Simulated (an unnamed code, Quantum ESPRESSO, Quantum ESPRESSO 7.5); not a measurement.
## Screening and band shifts of honeycomb AsN, 3 layers, AB stacking

Wanted: polarisability and gap of honeycomb AsN, 3 layers, AB stacking against a perpendicular field.

Main program and level: Quantum ESPRESSO 7.5; plane-wave DFT, LDA, GBRV ultrasoft pseudopotentials (geometry and cross-check by the unnamed code with PAW datasets; geometry under PBE-D3(BJ)).

## Step 1: The structure

The cell holds 6 atoms: 3 N and 3 As. Its edges and angles: a = 2.980 Å, b = 2.980 Å, c = 26.510 Å, α = 90.0°, β = 90.0°, γ = 120.0°. It derives from AsN. Vacuum lies along c.

This sheet is a model structure: its symmetry is held, and its stability is not tested here.

## Step 2: Geometry from the unnamed code

The geometry comes first, from a plane-wave PAW code, so that the later runs on this slab share one structure.

input.yaml

```yaml
crystal:
  lattice:
    - [2.98, 0.0, 0.0]
    - [-1.49, 2.5807557033, 0.0]
    - [0.0, 0.0, 26.51]
  atoms:
    - { symbol: "N", position: [0.6666666667, 0.3333333333, 0.3206337231] }
    - { symbol: As, position: [0.3333333333, 0.6666666667, 0.3572236892] }
    - { symbol: "N", position: [0.0, 0.0, 0.481705017] }
    - { symbol: As, position: [0.6666666667, 0.3333333333, 0.518294983] }
    - { symbol: "N", position: [0.6666666667, 0.3333333333, 0.6427763108] }
    - { symbol: As, position: [0.3333333333, 0.6666666667, 0.6793662769] }
kpoints:
  mp_grid: { grid: [12, 12, 1] }
hamiltonian:
  xc: pbe
  dispersion: d3bj
scf:
  occupations: { method: fermi_dirac, width: 0.05 }
  convergence: { dr2_threshold: 1.0e-08 }
efield:
  axis: 3
  dipole_correction: true
  ramp_position: 0.97
  ramp_width: 0.04
relax:
  f_tol: 0.01
  cell: { fix: [c, alpha, beta] }
output:
  write_potential: true
  write_density: true
  volumetric_format: npy
```

Started as:

```bash
> dft run input.yaml --threads 4 --pin off --max-ram 8192MiB --backend cpu --events-out ev --progress --plain --runs-dir out
```

Numbers of over 12 decimals in the logs are rounded to 6 here.

What it wrote:

```text
Warning: relax.cell: scf.convergence.dr2_threshold = 1e-8 eV is looser than the 6e-10 eV advised for a relaxation that steers and ends on the stress (1e-10 eV for each atom of the cell: 6). What an SCF threshold leaves in a stress goes as its square root, and in the free energy as the threshold itself, and one threshold admits the most on a small cell: [figures from the program's tests cut] Set scf.convergence.dr2_threshold to 6e-10 eV or tighter. The threshold is an SCF's pass mark: one that does not reach it within its budget of iterations ends unconverged, or closes short of it on a stop that the run arms, and scf.convergence.dr2_threshold's page says what that costs each kind of run
Engine: dft, aarch64-unknown-linux-gnu
Pseudopotentials: kind: paw
Pseudopotential: N, paw, valence charge 5, recommended cutoff 420 eV (normal), N.paw
Pseudopotential: As, paw, valence charge 15, recommended cutoff 420 eV (normal), As.paw
Functional definition: PBE
  parameter kappa = 0.804
  parameter beta = 0.066725
  exchange = pbe_x(kappa = kappa, mu = beta*pi^2/3)
  correlation = pbe_c(beta = beta)
Crystal: 6 atoms, lattice volume = 203.879 Å³
Basis set: ecut = 420 eV, 3881 PW (Γ), exchange–correlation on 40×40×360 points (8 copies of the dense FFT grid, shifted against one another)
Bands: 36, of which v1, the nominal top of the filled ones, is band 30 counted from 1 (29 counted from 0)
Symmetry: 6 space group operations
Space group: P3m1 (ITA 156), of the structure as read, at distance tolerance 5.9e-5 Å
k-points: 19 of 144 (time reversal used)
Non-local potential: N, projectors of the file, l = 0: 2, l = 1: 2, l = 2: 1
Non-local potential: As, projectors of the file, l = 0: 2, l = 1: 2, l = 2: 3, l = 3: 1
PAW form: soft (Blöchl's): semilocal exchange-correlation on the pseudo side does not see the compensation charge
PAW one-centre angular grid: N, 110 points (default); XC on 64 Gauss nodes
PAW one-centre angular grid: As, 590 points (default); XC on 64 Gauss nodes
Initial density: superposition of atomic densities (neutral atoms: chi_scale 0, normalization atom), corrected by the library's trained network
Initial wavefunctions: pseudopotential atomic-orbital guess
Functional: x = pbe(κ = 0.804, μ = 0.219515), c = pbe(β = 0.066725)
SCF iter   1: F=—  HF=-15717.832345 eV  |F-HF|=—  |Δ(HF+E_count)|=         —  Δρ=3.83e-3  dr2=3.30e-1  ethr=1.77e-3  p=0.019 e·Å  D=1.65e-2 V/Å  ΔV_dip=-0.44 eV  dr2_dipole=2.38e-1  V_vac-E_F(+/−)=5.24/5.68 eV  ⟨swp⟩=7.2  Hψ=2892  notcnv=0
efield: sawtooth ramp at fractional position 0.9700 (set: `efield.ramp_position`, or a place that a band, a saddle search or an elastic batch's reference lends), width 0.0400; the density the first Hamiltonian is built on has a dipole p = 0.019 e·Å; the dipole correction subtracts the counter field D = 1.65e-2 V/Å, which shifts the + side's vacuum level by -0.44 eV against the − side's; the planar-averaged density in the ramp window peaks in size at 1.5e-5 e/Å³
preconditioner: auto → Resta (q_TF=auto, 2.225 Å⁻¹)  ε∞=2.7  [insulator: Δε(μ)=1.186 eV  Ē_g=10.790 eV  σ=0.050 eV  W_gap=1.00  n_scr=18 (ndim 8)  ℏωp=14.2 eV  f_vac=0.528  D(μ)=0.00/eV (n_scr^D=0)  ε∞_Penn≈2.7  vacuum switching on, ρ_ref=8.4e-3 e/Å³]
SCF iter   2: F=—  HF=-15717.897597 eV  |F-HF|=—  |Δ(HF+E_count)|=   6.53e-2  Δρ=1.90e-2  dr2=1.24e1  ethr=5.49e-4  p=0.170 e·Å  D=1.51e-1 V/Å  ΔV_dip=-4.00 eV  dr2_dipole=7.36e0  V_vac-E_F(+/−)=3.29/7.28 eV  ⟨swp⟩=3.3  Hψ=1168  notcnv=0  defer=24  recentre
preconditioner: auto → LDOS  [metal: Δε(μ)=0.043 eV  Ē_g=10.464 eV  σ=0.050 eV  W_gap=0.21  n_scr=18 (ndim 8)  ℏωp=14.2 eV  f_vac=0.528  D(μ)=3.56/eV (n_scr^D=14)  β→1.0]
SCF iter   3: F=—  HF=-15717.821673 eV  |F-HF|=—  |Δ(HF+E_count)|=   7.59e-2  Δρ=3.07e-3  dr2=2.95e-1  ethr=5.49e-4  p=0.032 e·Å  D=2.84e-2 V/Å  ΔV_dip=-0.75 eV  dr2_dipole=2.09e-1  V_vac-E_F(+/−)=5.07/5.83 eV  ⟨swp⟩=2.9  Hψ=1098  notcnv=0  defer=8
SCF iter   4: F=—  HF=-15717.792593 eV  |F-HF|=—  |Δ(HF+E_count)|=   2.91e-2  Δρ=2.86e-3  dr2=2.35e-1  ethr=4.91e-4  p=0.060 e·Å  D=5.34e-2 V/Å  ΔV_dip=-1.42 eV  dr2_dipole=1.72e-1  V_vac-E_F(+/−)=4.69/6.11 eV  ⟨swp⟩=1.3  Hψ=845  notcnv=0  defer=15
SCF iter   5: F=—  HF=-15717.760109 eV  |F-HF|=—  |Δ(HF+E_count)|=   3.25e-2  Δρ=2.12e-3  dr2=1.71e-1  ethr=3.91e-4  p=0.101 e·Å  D=9.00e-2 V/Å  ΔV_dip=-2.39 eV  dr2_dipole=1.09e-1  V_vac-E_F(+/−)=4.24/6.63 eV  ⟨swp⟩=2.3  Hψ=813  notcnv=0  defer=16
SCF iter   6: F=—  HF=-15717.729391 eV  |F-HF|=—  |Δ(HF+E_count)|=   3.07e-2  Δρ=1.27e-3  dr2=5.86e-2  ethr=2.86e-4  p=0.143 e·Å  D=1.27e-1 V/Å  ΔV_dip=-3.37 eV  dr2_dipole=3.48e-2  V_vac-E_F(+/−)=3.81/7.18 eV  ⟨swp⟩=2.6  Hψ=925  notcnv=0  defer=20
SCF iter   7: F=—  HF=-15717.748359 eV  |F-HF|=—  |Δ(HF+E_count)|=   1.90e-2  Δρ=4.96e-3  dr2=8.63e-1  ethr=9.76e-5  p=0.171 e·Å  D=1.51e-1 V/Å  ΔV_dip=-4.01 eV  dr2_dipole=5.16e-1  V_vac-E_F(+/−)=3.44/7.45 eV  ⟨swp⟩=2.7  Hψ=910  notcnv=0  defer=21  recentre
SCF iter   8: F=—  HF=-15717.729521 eV  |F-HF|=—  |Δ(HF+E_count)|=   1.88e-2  Δρ=1.20e-3  dr2=5.79e-2  ethr=9.76e-5  p=0.142 e·Å  D=1.26e-1 V/Å  ΔV_dip=-3.34 eV  dr2_dipole=3.51e-2  V_vac-E_F(+/−)=3.83/7.17 eV  ⟨swp⟩=2.5  Hψ=1004  notcnv=0  defer=15
SCF iter   9: F=—  HF=-15717.726068 eV  |F-HF|=—  |Δ(HF+E_count)|=   3.45e-3  Δρ=2.24e-4  dr2=1.75e-3  ethr=9.65e-5  p=0.150 e·Å  D=1.33e-1 V/Å  ΔV_dip=-3.53 eV  dr2_dipole=1.08e-3  V_vac-E_F(+/−)=3.74/7.28 eV  ⟨swp⟩=1.1  Hψ=687  notcnv=0  defer=15
SCF iter  10: F=—  HF=-15717.726003 eV  |F-HF|=—  |Δ(HF+E_count)|=   6.50e-5  Δρ=8.47e-5  dr2=1.09e-4  ethr=2.92e-6  p=0.152 e·Å  D=1.35e-1 V/Å  ΔV_dip=-3.57 eV  dr2_dipole=5.79e-5  V_vac-E_F(+/−)=3.72/7.30 eV  ⟨swp⟩=1.2  Hψ=679  notcnv=0  defer=15
SCF iter  11: F=—  HF=-15717.726022 eV  |F-HF|=—  |Δ(HF+E_count)|=   1.94e-5  Δρ=1.30e-4  dr2=5.90e-4  ethr=1.81e-7  p=0.151 e·Å  D=1.34e-1 V/Å  ΔV_dip=-3.55 eV  dr2_dipole=3.54e-4  V_vac-E_F(+/−)=3.73/7.28 eV  ⟨swp⟩=1.9  Hψ=753  notcnv=0  defer=15
SCF iter  12: F=—  HF=-15717.726004 eV  |F-HF|=—  |Δ(HF+E_count)|=   1.86e-5  Δρ=3.49e-5  dr2=4.33e-5  ethr=1.81e-7  p=0.151 e·Å  D=1.34e-1 V/Å  ΔV_dip=-3.56 eV  dr2_dipole=2.61e-5  V_vac-E_F(+/−)=3.73/7.29 eV  ⟨swp⟩=1.2  Hψ=672  notcnv=0  defer=15
SCF iter  13: F=—  HF=-15717.726048 eV  |F-HF|=—  |Δ(HF+E_count)|=   4.41e-5  Δρ=1.63e-5  dr2=8.90e-6  ethr=7.21e-8  p=0.152 e·Å  D=1.34e-1 V/Å  ΔV_dip=-3.56 eV  dr2_dipole=5.14e-6  V_vac-E_F(+/−)=3.73/7.29 eV  ⟨swp⟩=1.1  Hψ=670  notcnv=0  defer=15
[...]
relax step   4: F+E_penalty+E_count = -15717.76374931 eV  Δ(F+E_penalty+E_count) = -2.196e-3 eV  max|allowed force component| = 9.925e-3 eV/Å  Δτ_max = 0.0249 Å  P = +0.011 GPa  Ω = 200.437 Å³  energy of the carried Pulay correction = +3.035e-3 eV  fix = [c, alpha, beta]  reactions: c -0.020 GPa  (8 SCF iters, accepted)
[...]
relax step   5: F+E_penalty+E_count = -15717.76373218 eV  Δ(F+E_penalty+E_count) = +1.712e-5 eV  max|allowed force component| = 7.038e-3 eV/Å  Δτ_max = 0.0108 Å  P = +0.002 GPa  Ω = 200.514 Å³  energy of the carried Pulay correction = +2.966e-3 eV  fix = [c, alpha, beta]  reactions: c -0.011 GPa  (8 SCF iters, accepted)
Initial wavefunctions: pseudopotential atomic-orbital guess (no wavefunctions were taken with the density)
iter 1 solved again at ethr=6.59e-7 eV; its pass at ethr=3.10e-3 eV (dr2=3.95e-4 eV) is discarded
SCF iter   1: F=—  HF=-15717.761145 eV  |F-HF|=—  |Δ(HF+E_count)|=         —  Δρ=4.82e-5  dr2=9.11e-7  ethr=6.59e-7  p=0.143 e·Å  D=1.29e-1 V/Å  ΔV_dip=-3.43 eV  dr2_dipole=9.33e-8  V_vac-E_F(+/−)=3.75/7.18 eV  ⟨swp⟩=4.0  Hψ=4804  notcnv=0
efield: sawtooth ramp at fractional position 0.9700 (set: `efield.ramp_position`, or a place that a band, a saddle search or an elastic batch's reference lends), width 0.0400; the density the first Hamiltonian is built on has a dipole p = 0.143 e·Å; the dipole correction subtracts the counter field D = 1.29e-1 V/Å, which shifts the + side's vacuum level by -3.43 eV against the − side's; the planar-averaged density in the ramp window peaks in size at 5.2e-7 e/Å³
eigensolver tolerance schedule: the retry pair's looser diagonalisation over-reported the residual by 432.74 of it (diagonalisation noise at 0.10 of the residual, at the tolerance the schedule requests for it); recorded, not acted on — ethr = c·dr2/N_el stays at c = 1.0e-1
preconditioner: auto → LDOS  [metal: Δε(μ)=0.112 eV  Ē_g=10.839 eV  σ=0.050 eV  W_gap=0.43  n_scr=18 (ndim 8)  ℏωp=14.4 eV  f_vac=0.531  D(μ)=1.18/eV (n_scr^D=8)  β→1.0]
SCF iter   2: F=—  HF=-15717.761153 eV  |F-HF|=—  |Δ(HF+E_count)|=   8.65e-6  Δρ=2.26e-5  dr2=1.33e-6  ethr=1.52e-9  p=0.143 e·Å  D=1.29e-1 V/Å  ΔV_dip=-3.43 eV  dr2_dipole=2.00e-7  V_vac-E_F(+/−)=3.75/7.18 eV  ⟨swp⟩=3.0  Hψ=1533  notcnv=0
SCF iter   3: F=—  HF=-15717.761154 eV  |F-HF|=—  |Δ(HF+E_count)|=   1.67e-7  Δρ=1.22e-5  dr2=5.56e-7  ethr=1.52e-9  p=0.143 e·Å  D=1.29e-1 V/Å  ΔV_dip=-3.43 eV  dr2_dipole=6.80e-8  V_vac-E_F(+/−)=3.75/7.18 eV  ⟨swp⟩=3.0  Hψ=1526  notcnv=0
SCF iter   4: F=—  HF=-15717.761154 eV  |F-HF|=—  |Δ(HF+E_count)|=   2.96e-8  Δρ=3.44e-6  dr2=3.25e-8  ethr=9.26e-10  p=0.143 e·Å  D=1.29e-1 V/Å  ΔV_dip=-3.43 eV  dr2_dipole=3.26e-9  V_vac-E_F(+/−)=3.75/7.18 eV  ⟨swp⟩=2.0  Hψ=851  notcnv=0
SCF iter   5: F=-15717.761154 eV  HF=-15717.761154 eV  |F-HF|=2.15e-8  |Δ(HF+E_count)|=   8.27e-8  Δρ=6.58e-7  dr2=1.14e-9  ethr=1.67e-11  p=0.143 e·Å  D=1.29e-1 V/Å  ΔV_dip=-3.43 eV  dr2_dipole=1.22e-10  V_vac-E_F(+/−)=3.75/7.18 eV  ⟨swp⟩=8.9  Hψ=5082  notcnv=0
SCF 6 converged in 5 iterations: F = -15717.761154 eV  dr2 = 1.14e-9
relax step   6: F+E_penalty+E_count = -15717.76115368 eV  Δ(F+E_penalty+E_count) = +2.579e-3 eV  max|allowed force component| = 7.107e-3 eV/Å  Δτ_max = 0.0000 Å  P = -0.020 GPa  Ω = 200.514 Å³  fix = [c, alpha, beta]  reactions: c -0.011 GPa  stress off target by 2.45e-2 GPa on what of the cell is left free  SCF on the basis re-selected at this cell (its energy is not comparable with the rows above)  (5 SCF iters)
basis re-selected at this cell: Δ(F+E_penalty+E_count) = +2.579e-3 eV, ΔP = -0.022 GPa vs the last step (what re-selecting the basis moved, of the pressure what is left beyond the Pulay correction that the steps carried, after the strain that the cell walked since its last selection, with what the two solves' SCF thresholds leave and, on support functions, any second-order correction that the steps lacked; it is no m [...]
WARN: The output density's exchange-correlation potential varies sharply where the density is thin. Do not read a vacuum level from v_tot or v_xc, or from such a field of the output density. On a cell that repeats whose density bears no net charge and no dipole along the vacuum's axis use v_es (v_loc + v_h of the components); under efield.dipole_correction with no amplitude use v_es + v_field, which holds any externa [...]
SCF converged after 5 iterations
Free energy (F): -15717.761154 eV
Harris-Foulkes:  -15717.761154 eV  (|F-HF|=2.15e-8)
Internal energy: -15717.750823 eV  (E = F + TS)
E sigma→0 (E₀):  -15717.755989 eV
Entropy (-TS):   -0.010330 eV (-1.722 meV/atom)
Fermi energy:    1.181363 eV
Dipole field:    D = 0.129313 V/Å  (p = 0.143294 e·Å, saw-weighted, corrected)
Work function:   Φ+ = 3.7517 eV   Φ− = 7.1798 eV
Levels:          The Fermi level and band energies are counted from a zero that moves with the ramp; work functions are not
--- Per-component energies (eV) ---
  E_band       = -1267.683940
  E_kinetic    = 691.734063
  E_local      = -62415.157656  (includes V_loc(G=0)·N_el)
  E_nonlocal   = -1869.040138
  E_hartree    = 31077.493951
  E_xc         = -415.639265
  E_vxc        = -463.699388  (∫ρ·V_xc dr)
  E_paw        = -5887.607849  (= ΣΔE_a)
  E_vpaw       = 637.386714  (= ΣTr[D̂ρ^β])
  E_aug_tail   = 0.000284  (compensation charges beyond the density's cutoff)
  E_efield     = 0.009265  (sawtooth field / dipole correction)
  E_vefield    = -3.892232  (∫n·V_field dr)
  E_ewald      = 23101.690888
  E_disp       = -1.234367  (pairwise vdW)
  E_smearing   = -0.010330  (= −TS)
  E_closure    = -0.000000  (closes the sum)
  Σ components = -15717.761154   (vs F -15717.761154, Δ=0.00e0)
--- Forces (eV/Å), atoms counted from 1 ---
  atom   1  N      0.00000000     0.00000000     0.00710228
  atom   2  As     0.00000000     0.00000000    -0.00686244
  atom   3  N      0.00000000     0.00000000    -0.00388088
  atom   4  As     0.00000000     0.00000000     0.00424492
  atom   5  N      0.00000000     0.00000000    -0.00053005
  atom   6  As     0.00000000     0.00000000    -0.00010146
  max |Σ_I F_I| component: 2.76e-5 eV/Å
--- Stress (GPa, compression-positive) ---
       -0.024490       0.000000       0.000000
       -0.000000      -0.024490       0.000000
       -0.000000       0.000000      -0.010548
  P = ⅓ Tr σ = -0.0198 GPa (-0.198 kbar)
--- Band table (eV; the first three rows and the last of 19) ---
  k-point 0: bands = [... 26 lower, -0.6849, -0.6849, -0.6217, 0.8301, 1.8805, 2.8055, 3.9613, 4.6705, ... 2 higher]
  k-point 1: bands = [... 26 lower, -1.4023, -0.8468, -0.4763, 0.9602, 2.3995, 3.3125, 4.4407, 4.8290, ... 2 higher]
  k-point 2: bands = [... 26 lower, -1.2511, -1.2401, -0.3006, 1.0671, 2.9844, 3.7565, 4.4069, 4.8524, ... 2 higher]
  k-point 18: bands = [... 26 lower, -2.1276, -1.6039, -1.3848, -0.4749, 1.8889, 2.5389, 3.6096, 4.4558, ... 2 higher]
--- Relaxed structure (5 steps of the walk, 5 accepted, 1 SCFs on fresh bases) ---
  F+E_penalty+E_count = -15717.76115368 eV   max|allowed force component| = 7.107e-3 eV/Å   (the final SCF, on the basis selected at the relaxed cell)
  cell:  # Å, volume = 200.5144 Å³
    - [2.955307, 0.0, 0]
    - [-1.477653, 2.559371, 0]
    - [0, 0, 26.51]
  atoms:
    - { symbol: N, position: [0.666667, 0.333333, 0.324090] }
    - { symbol: As, position: [0.333333, 0.666667, 0.359905] }
    - { symbol: N, position: [-2.4671622769088904e-17, -1.8503717076816678e-17, 0.477312] }
    - { symbol: As, position: [0.666667, 0.333333, 0.513553] }
    - { symbol: N, position: [0.666667, 0.333333, 0.644519] }
    - { symbol: As, position: [0.333333, 0.666667, 0.680622] }
```

The job ended after 21 s (4 threads of Arm Neoverse V1, shared host; peak memory 0.53 GiB).

Step by step:

| step | energy less that of the first step (eV) | largest force component (eV/Å) | pressure (GPa) | volume (Å³) |
| --- | --- | --- | --- | --- |
| 1 | 0.0000 | 0.4289 | -1.25 | 203.88 |
| 2 | -0.0274 | 0.3077 | -0.51 | 201.47 |
| 3 | -0.0355 | 0.1964 | 0.40 | 199.39 |
| 4 | -0.0377 | 0.0099 | 0.01 | 200.44 |
| 5 | -0.0377 | 0.0070 | 0.00 | 200.51 |
| 6* | -0.0351 | 0.0071 | -0.02 | 200.51 |

Relaxation steps marked * repeat the geometry before them on a plane-wave basis chosen anew for their cell, so energy and pressure can jump there.

Forces are held to the 6 operations that the run works with; a distortion that breaks them can't arise in this run.

| cell as run | before | after | change |
| --- | --- | --- | --- |
| a (Å) | 2.980 | 2.955 | -0.8 % |
| b (Å) | 2.980 | 2.955 | -0.8 % |

The atoms that moved most (Å, along periodic axes as changes of fractional coordinates times the final cell, across vacuum about the mean position):

| atom | dx | dy | dz | length |
| --- | --- | --- | --- | --- |
| As4 | 0.000 | 0.000 | -0.126 | 0.126 |
| N3 | 0.000 | 0.000 | -0.116 | 0.116 |
| N1 | 0.000 | 0.000 | 0.092 | 0.092 |
| As2 | 0.000 | 0.000 | 0.071 | 0.071 |
| N5 | 0.000 | 0.000 | 0.046 | 0.046 |
| As6 | 0.000 | 0.000 | 0.033 | 0.033 |

The relaxed structure:

```xyz
6
Lattice="2.9553 0.0000 0.0000 -1.4777 2.5594 0.0000 0.0000 0.0000 26.5100" Properties=species:S:1:pos:R:3
N     1.4777    0.8531    8.5916
As    0.0000    1.7062    9.5411
N     0.0000    0.0000   12.6535
As    1.4777    0.8531   13.6143
N     1.4777    0.8531   17.0862
As    0.0000    1.7062   18.0433
```

This step gave:

```
free energy                     : -15717.7612 eV
energy at zero smearing         : -15717.7560 eV
smearing term TS                : 0.01033 eV
Fermi energy                    : 1.181 eV
gap by band count               : 0.1117 eV
symmetry operations             : 6
work function of the upper face : 3.752 eV
work function of the lower face : 7.180 eV
dipole along the normal         : 0.1433 e·Å
```

(Part 1 of 6 ends here.)

[Logs are printed without paths, hosts, clocks, repeated set-up lines and the standing remarks that a program may print on its own settings, such as how far it seeks lower states.]

[Hosts, paths, dates, database ids (printed as entryN), source tags and the programs' standing remarks are cut or masked in the printed files.]

[Maps of the electrostatic potential energy from the unnamed code leave out the sawtooth potential of an applied field or a dipole correction, so their vacuum need not be flat; planar profiles and work functions include it.]
